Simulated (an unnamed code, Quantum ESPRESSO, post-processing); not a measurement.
# 1T-SnSTe, 1 layer in a field-effect set-up, part 4 of 7

How rigid are the bands of 1T-SnSTe, 1 layer under field-effect doping?

Quantum ESPRESSO 7.5; plane-wave DFT, PBE, GBRV ultrasoft pseudopotentials; geometry by the unnamed code with PAW datasets.

So far. Step 3 (Ground state: neutral sheet, no gate): The run needed 15 iterations to bring the estimated error under 1e-07 Ry. Step 6 (Bands along a path: neutral sheet, no gate): By band count these two levels touch or overlap: there is no gap, and they are no band edges.

## Step 7: Self-consistent run: charge -0.0243 e against a gate

gate = .true. adds a charged plate at zgate that balances tot_charge; a barrier (block_1 to block_2, block_height) keeps the electrons off it, and dipfield leaves the far side free of field. Negative tot_charge adds electrons. The total energies that the log prints beside a gate are not used here.

g1.in

```
&control
  prefix = 'g1'
  outdir = './out'
  pseudo_dir = './pseudo'
  calculation = 'scf'
  tprnfor = .true.
  tefield = .true.
  dipfield = .true.
  gate = .true.
/
&system
  ibrav = 0
  nat = 3
  ntyp = 3
  ecutwfc = 40
  ecutrho = 200
  occupations = 'smearing'
  smearing = 'fd'
  degauss = 0.004
  edir = 3
  emaxpos = 0.225408
  eopreg = 0.01
  eamp = 0.0
  zgate = 0.237408
  block = .true.
  block_1 = 0.155543
  block_2 = 0.319273
  block_height = 2.0
  tot_charge = -0.0243
  nbnd = 19
/
&electrons
  conv_thr = 1e-07
  mixing_beta = 0.4
  electron_maxstep = 120
  mixing_mode = 'local-TF'
  startingpot = 'file'
/
ATOMIC_SPECIES
  Te  127.6000  te_pbe_v1.uspp.F.UPF
  Sn  118.7100  sn_pbe_v1.4.uspp.F.UPF
  S   32.0600  s_pbe_v1.4.uspp.F.UPF
CELL_PARAMETERS angstrom
  3.89644079418084 0.00000000000000 0.00000000000000
  -1.94822039709042 3.37441671210262 0.00000000000000
  0.00000000000000 0.00000000000000 24.43052284750000
ATOMIC_POSITIONS crystal
  Te  0.666666666667 0.333333333333 0.433313030586
  Sn  -0.000000000000 -0.000000000000 0.510818824891
  S   0.333333333333 0.666666666667 0.569000660523
K_POINTS automatic
  12 12 1 0 0 0
```

Run with:

```console
cp -r out/g0.save out/g1.save
OMP_NUM_THREADS=1 mpirun -n 4 pw.x -nk 4 -in g1.in > g1.out
```

The program printed:

```text
[banner, memory and clock lines left out]
Program PWSCF v.7.5 starts
[citation notice left out]

[...]
Message from routine setup:
[...]
bravais-lattice index     =            0
     lattice parameter (alat)  =       7.3632  a.u.
     unit-cell volume          =    2167.6849 (a.u.)^3
     number of atoms/cell      =            3
     number of atomic types    =            3
     number of electrons       =        26.02
     number of Kohn-Sham states=           19
     kinetic-energy cutoff     =      40.0000  Ry
     charge density cutoff     =     200.0000  Ry
     scf convergence threshold =      1.0E-07
     mixing beta               =       0.4000
     number of iterations used =            8  local-TF  mixing
     Exchange-correlation=  SLA  PW   PBX  PBC
                           (   1   4   3   4   0   0   0)

[...]
PseudoPot. # 1 for Te read from file:
     ./pseudo/te_pbe_v1.uspp.F.UPF
     Pseudo is Ultrasoft + core correction, Zval =  6.0
     Generated by new atomic code, or converted to UPF format
     Using radial grid of  891 points,  5 beta functions with:
                l(1) =   0
                l(2) =   0
                l(3) =   1
                l(4) =   1
                l(5) =   2
     Q(r) pseudized with  6 coefficients,  rinner =    1.800   1.800   1.800
                                                       1.800   1.800

     PseudoPot. # 2 for Sn read from file:
     ./pseudo/sn_pbe_v1.4.uspp.F.UPF
     Pseudo is Ultrasoft + core correction, Zval = 14.0
     Generated by new atomic code, or converted to UPF format
     Using radial grid of  891 points,  6 beta functions with:
                l(1) =   0
                l(2) =   0
                l(3) =   1
                l(4) =   1
                l(5) =   2
                l(6) =   2
     Q(r) pseudized with  8 coefficients,  rinner =    1.350   1.350   1.350
                                                       1.350   1.350

     PseudoPot. # 3 for S  read from file:
     ./pseudo/s_pbe_v1.4.uspp.F.UPF
     Pseudo is Ultrasoft + core correction, Zval =  6.0
     Generated by new atomic code, or converted to UPF format
     Using radial grid of  907 points,  6 beta functions with:
                l(1) =   0
                l(2) =   0
                l(3) =   1
                l(4) =   1
                l(5) =   2
                l(6) =   2
     Q(r) pseudized with  8 coefficients,  rinner =    1.300   1.300   1.300
                                                       1.300   1.300

     atomic species   valence    mass     pseudopotential
     Te                6.00   127.60000     Te( 1.00)
     Sn               14.00   118.71000     Sn( 1.00)
     S                 6.00    32.06000     S ( 1.00)

      6 Sym. Ops. (no inversion) found

                                    s                        frac. trans.

      isym =  1     identity

 cryst.   s( 1) = (     1          0          0      )
                  (     0          1          0      )
                  (     0          0          1      )

 cart.    s( 1) = (  1.0000000  0.0000000  0.0000000 )
                  (  0.0000000  1.0000000  0.0000000 )
                  (  0.0000000  0.0000000  1.0000000 )

      isym =  2     120 deg rotation - cryst. axis [0,0,1]

 cryst.   s( 2) = (     0          1          0      )
                  (    -1         -1          0      )
                  (     0          0          1      )

 cart.    s( 2) = ( -0.5000000 -0.8660254  0.0000000 )
                  (  0.8660254 -0.5000000  0.0000000 )
                  (  0.0000000  0.0000000  1.0000000 )

      isym =  3     120 deg rotation - cryst. axis [0,0,-1]

 cryst.   s( 3) = (    -1         -1          0      )
                  (     1          0          0      )
                  (     0          0          1      )

 cart.    s( 3) = ( -0.5000000  0.8660254  0.0000000 )
                  ( -0.8660254 -0.5000000  0.0000000 )
                  (  0.0000000  0.0000000  1.0000000 )

      isym =  4     inv. 180 deg rotation - cart. axis [1,0,0]

 cryst.   s( 4) = (    -1          0          0      )
                  (     1          1          0      )
                  (     0          0          1      )

 cart.    s( 4) = ( -1.0000000  0.0000000  0.0000000 )
                  (  0.0000000  1.0000000  0.0000000 )
                  (  0.0000000  0.0000000  1.0000000 )

      isym =  5     inv. 180 deg rotation - cryst. axis [0,1,0]

 cryst.   s( 5) = (     1          1          0      )
                  (     0         -1          0      )
                  (     0          0          1      )

 cart.    s( 5) = (  0.5000000  0.8660254  0.0000000 )
                  (  0.8660254 -0.5000000  0.0000000 )
                  (  0.0000000  0.0000000  1.0000000 )

      isym =  6     inv. 180 deg rotation - cryst. axis [1,1,0]

 cryst.   s( 6) = (     0         -1          0      )
                  (    -1          0          0      )
                  (     0          0          1      )

 cart.    s( 6) = (  0.5000000 -0.8660254  0.0000000 )
                  ( -0.8660254 -0.5000000  0.0000000 )
                  (  0.0000000  0.0000000  1.0000000 )

[...]
number of k points=    19  Fermi-Dirac smearing, width (Ry)=  0.0040
[...]
Dense  grid:   103671 G-vectors     FFT dimensions: (  36,  36, 216)

     Smooth grid:    74099 G-vectors     FFT dimensions: (  30,  30, 192)

[...]
negative rho (up, down):  2.396E-03 0.000E+00

[...]
Dipole               -0.2745 Ry au,         -0.6978 Debye
[...]
total energy              =    -211.17294042 Ry
     estimated scf accuracy    <       0.00004157 Ry

     iteration #  6     ecut=    40.00 Ry     beta= 0.40
[...]
[...]
------------------
[...]
negative rho (up, down):  1.835E-03 0.000E+00

[...]
Dipole               -0.2730 Ry au,         -0.6940 Debye
[...]
total energy              =    -211.17293419 Ry
     estimated scf accuracy    <       0.00001563 Ry

[...]
iteration #  9     ecut=    40.00 Ry     beta= 0.40
[...]
[...]
------------------
[...]
negative rho (up, down):  3.424E-04 0.000E+00

[...]
Dipole               -0.2920 Ry au,         -0.7422 Debye
[...]
total energy              =    -211.17291090 Ry
     estimated scf accuracy    <       0.00000274 Ry

     iteration # 10     ecut=    40.00 Ry     beta= 0.40
[...]
[...]
------------------
[...]
negative rho (up, down):  1.586E-04 0.000E+00

[...]
Dipole               -0.2934 Ry au,         -0.7457 Debye
[...]
total energy              =    -211.17291051 Ry
     estimated scf accuracy    <       0.00000057 Ry

     iteration # 11     ecut=    40.00 Ry     beta= 0.40
[...]
[...]
------------------
[...]
negative rho (up, down):  1.113E-04 0.000E+00

[...]
Dipole               -0.2938 Ry au,         -0.7468 Debye
[...]
total energy              =    -211.17291048 Ry
     estimated scf accuracy    <       0.00000023 Ry

     iteration # 12     ecut=    40.00 Ry     beta= 0.40
[...]
[...]
------------------
[...]
negative rho (up, down):  9.431E-05 0.000E+00

[...]
Dipole               -0.2939 Ry au,         -0.7471 Debye
[...]
End of self-consistent calculation

          k = 0.0000 0.0000 0.0000 (  9351 PWs)   bands (ev):

   -23.9042 -23.9042 -23.8782 -23.8668 -23.8668 -15.6931 -13.7723  -8.2339
    -4.0215  -3.9538  -3.9538  -1.8771  -1.8771  -1.6388   0.8939   1.5581
     1.5581   3.0309   3.5634

     occupation numbers
     1.0000   1.0000   1.0000   1.0000   1.0000   1.0000   1.0000   1.0000
     1.0000   1.0000   1.0000   0.0236   0.0236   0.0003   0.0000   0.0000
     0.0000   0.0000   0.0000

          k = 0.0000 0.0962 0.0000 (  9315 PWs)   bands (ev):

   -23.9061 -23.9020 -23.8766 -23.8681 -23.8667 -15.6330 -13.7137  -8.2428
    -4.3612  -4.0529  -3.9896  -2.5026  -1.9603  -1.2804   1.1098   1.6402
     1.7110   3.1320   3.6567

     occupation numbers
     1.0000   1.0000   1.0000   1.0000   1.0000   1.0000   1.0000   1.0000
     1.0000   1.0000   1.0000   0.9996   0.1005   0.0000   0.0000   0.0000
     0.0000   0.0000   0.0000

[...]
the Fermi energy is    -2.0795 ev

!    total energy              =    -211.17291057 Ry
     estimated scf accuracy    <       0.00000004 Ry
     smearing contrib. (-TS)   =      -0.00083025 Ry
     internal energy E=F+TS    =    -211.17208031 Ry

     The total energy is F=E-TS. E is the sum of the following terms:
     one-electron contribution =   -1006.64471637 Ry
     hartree contribution      =     509.59346020 Ry
     xc contribution           =     -65.87368153 Ry
     ewald contribution        =     353.26926356 Ry
     electric field correction =       0.00050086 Ry
     gate field correction     =      -1.51690705 Ry

     convergence has been achieved in  12 iterations

     negative rho (up, down):  9.431E-05 0.000E+00

     Forces acting on atoms (cartesian axes, Ry/au):

     atom    1 type  1   force =     0.00000000    0.00000000    0.00287352
     atom    2 type  2   force =     0.00000000    0.00000000   -0.00096172
     atom    3 type  3   force =     0.00000000    0.00000000   -0.00191180
     The non-local contrib.  to forces
     atom    1 type  1   force =     0.00000000    0.00000000   -0.04798288
     atom    2 type  2   force =     0.00000000    0.00000000    0.17061982
     atom    3 type  3   force =     0.00000000    0.00000000   -0.25591099
     The ionic contribution  to forces
     atom    1 type  1   force =    -0.00000000    0.00000000  -24.20652128
     atom    2 type  2   force =    -0.00000000    0.00000000    1.19419089
     atom    3 type  3   force =     0.00000000   -0.00000000   23.01233040
     The local contribution  to forces
     atom    1 type  1   force =    -0.00000000    0.00000000   24.23071422
     atom    2 type  2   force =     0.00000000    0.00000000   -1.44931085
     atom    3 type  3   force =     0.00000000   -0.00000000  -22.80454666
     The core correction contribution to forces
     atom    1 type  1   force =     0.00000000   -0.00000000   -0.01628429
     atom    2 type  2   force =     0.00000000    0.00000000   -0.00386181
     atom    3 type  3   force =    -0.00000000    0.00000000    0.01392692
     The Hubbard contrib.    to forces
     atom    1 type  1   force =     0.00000000    0.00000000    0.00000000
     atom    2 type  2   force =     0.00000000    0.00000000    0.00000000
     atom    3 type  3   force =     0.00000000    0.00000000    0.00000000
     The SCF correction term to forces
     atom    1 type  1   force =    -0.00000000    0.00000000    0.00004002
     atom    2 type  2   force =    -0.00000001   -0.00000000   -0.00030074
     atom    3 type  3   force =    -0.00000000    0.00000000   -0.00002976

     Gate contribution to forces:
     atom    1 type  1   force =     0.00000000   -0.00000000    0.02373242
     atom    2 type  2   force =     0.00000000   -0.00000000    0.04126186
     atom    3 type  3   force =     0.00000000   -0.00000000    0.01314298

     Total force =     0.003583     Total SCF correction =     0.000305

[...]
```

Read from the output:

- Fermi energy: -2.079 eV

The run needed 12 iterations to bring the estimated error under 1e-07 Ry.

## Step 8: Valence density

g1.rho.in

```
&inputpp
  prefix = 'g1'
  outdir = './out'
  filplot = 'g1.rho.dat'
  plot_num = 0
/
```

Run with:

```console
OMP_NUM_THREADS=1 mpirun -n 4 pp.x -in g1.rho.in > g1.rho.out
```

This step gave:

| Item | Value |
| --- | --- |
| electrons by integration | 26.02 e |

The density integrates to 26.024 electrons, as the 26.02 of the input ask.

## Step 9: Potential by pp.x

The potential should show the barrier, the kink at the plate, the step of the dipole correction and a flat far side.

g1.pot.in

```
&inputpp
  prefix = 'g1'
  outdir = './out'
  filplot = 'g1.pot.dat'
  plot_num = 11
/
```

Run with:

```console
OMP_NUM_THREADS=1 mpirun -n 4 pp.x -in g1.pot.in > g1.pot.out
```

The program printed:

```text
[banner, memory and clock lines left out]
Program POST-PROC v.7.5 starts
[citation notice left out]

[...]
./out/g1.save/

[...]
negative rho (up, down):  9.431E-05 0.000E+00

     Adding external electric field

     Computed dipole along edir(3) :
        Dipole               -0.2939 Ry au,         -0.7471 Debye
        Dipole field         -0.0017 Ry au,

        Potential amp.        0.1558 Ry
        Total length         45.7053 bohr

     Calling punch_plot, plot_num =  11

     Adding external electric field

     Computed dipole along edir(3) :
        Dipole               -0.2939 Ry au,         -0.7471 Debye
        Dipole field         -0.0017 Ry au,

        Potential amp.        0.1558 Ry
        Total length         45.7053 bohr

     Writing data to file  g1.pot.dat
     Message from routine chdens:
     namelist plot not found or invalid, exiting
```

Electrostatic potential energy of an electron, with the sawtooth; zero at the Fermi level. Table of potential energy, planar mean by z:

| z (Å) | potential energy, planar mean (eV) |
| --- | --- |
| 0 | 5.56 |
| 1 | 5.56 |
| 2 | 5.56 |
| 3 | 5.56 |
| 4 | 26.7 |
| 5 | 32.8 |
| 6 | 30.7 |
| 7 | 31.0 |
| 8 | 4.14 |
| 9 | 3.93 |
| 10 | 6.98 |
| 11 | 11.2 |
| 12 | -7.22 |
| 13 | -7.42 |
| 14 | -7.69 |
| 15 | 4.36 |
| 16 | 5.50 |
| 17 | 5.56 |
| 18 | 5.56 |
| 19 | 5.56 |
| 20 | 5.56 |
| 21 | 5.56 |
| 22 | 5.56 |
| 23 | 5.56 |
| 24 | 5.56 |

## Step 10: Induced charge

Table of planar mean by z:

z (Å), planar mean (e/Å³) and a bar from the least value:
```
        4    0.00000 ######
        5    0.00000 ######
        6   -0.00001 ######
        7   -0.00010 ####
        8   -0.00032 
        9    0.00087 #######################
       10    0.00121 ##############################
       11    0.00018 ##########
       12   -0.00013 ####
       13    0.00005 #######
       14    0.00003 #######
       15   -0.00001 ######
       16    0.00000 ######
       17    0.00000 ######
```

The running integral, electrons below z by z:

z (Å), running integral, electrons below z (e/Å²) and a bar from the least value:
```
        5    0.00000 ####
        6    0.00000 ####
        7   -0.00004 ####
        8   -0.00033 
        9   -0.00013 ###
       10    0.00133 #######################
       11    0.00188 ##############################
       12    0.00186 ##############################
       13    0.00182 #############################
       14    0.00185 ##############################
       15    0.00185 ##############################
       16    0.00185 ##############################
       17    0.00185 ##############################
       18    0.00185 ##############################
       19    0.00185 ##############################
       20    0.00185 ##############################
       21    0.00185 ##############################
       22    0.00185 ##############################
       23    0.00185 ##############################
       24    0.00185 ##############################
```

(Continued in part 5 of 7.)

[Logs are printed without paths, hosts, clocks, repeated set-up lines and the standing remarks that a program may print on its own settings, such as how far it seeks lower states.]

[Hosts, paths, dates, database ids (printed as entryN), source tags and the programs' standing remarks are cut or masked in the printed files.]

[Maps of the electrostatic potential energy from the unnamed code leave out the sawtooth potential of an applied field or a dipole correction, so their vacuum need not be flat; planar profiles and work functions include it.]
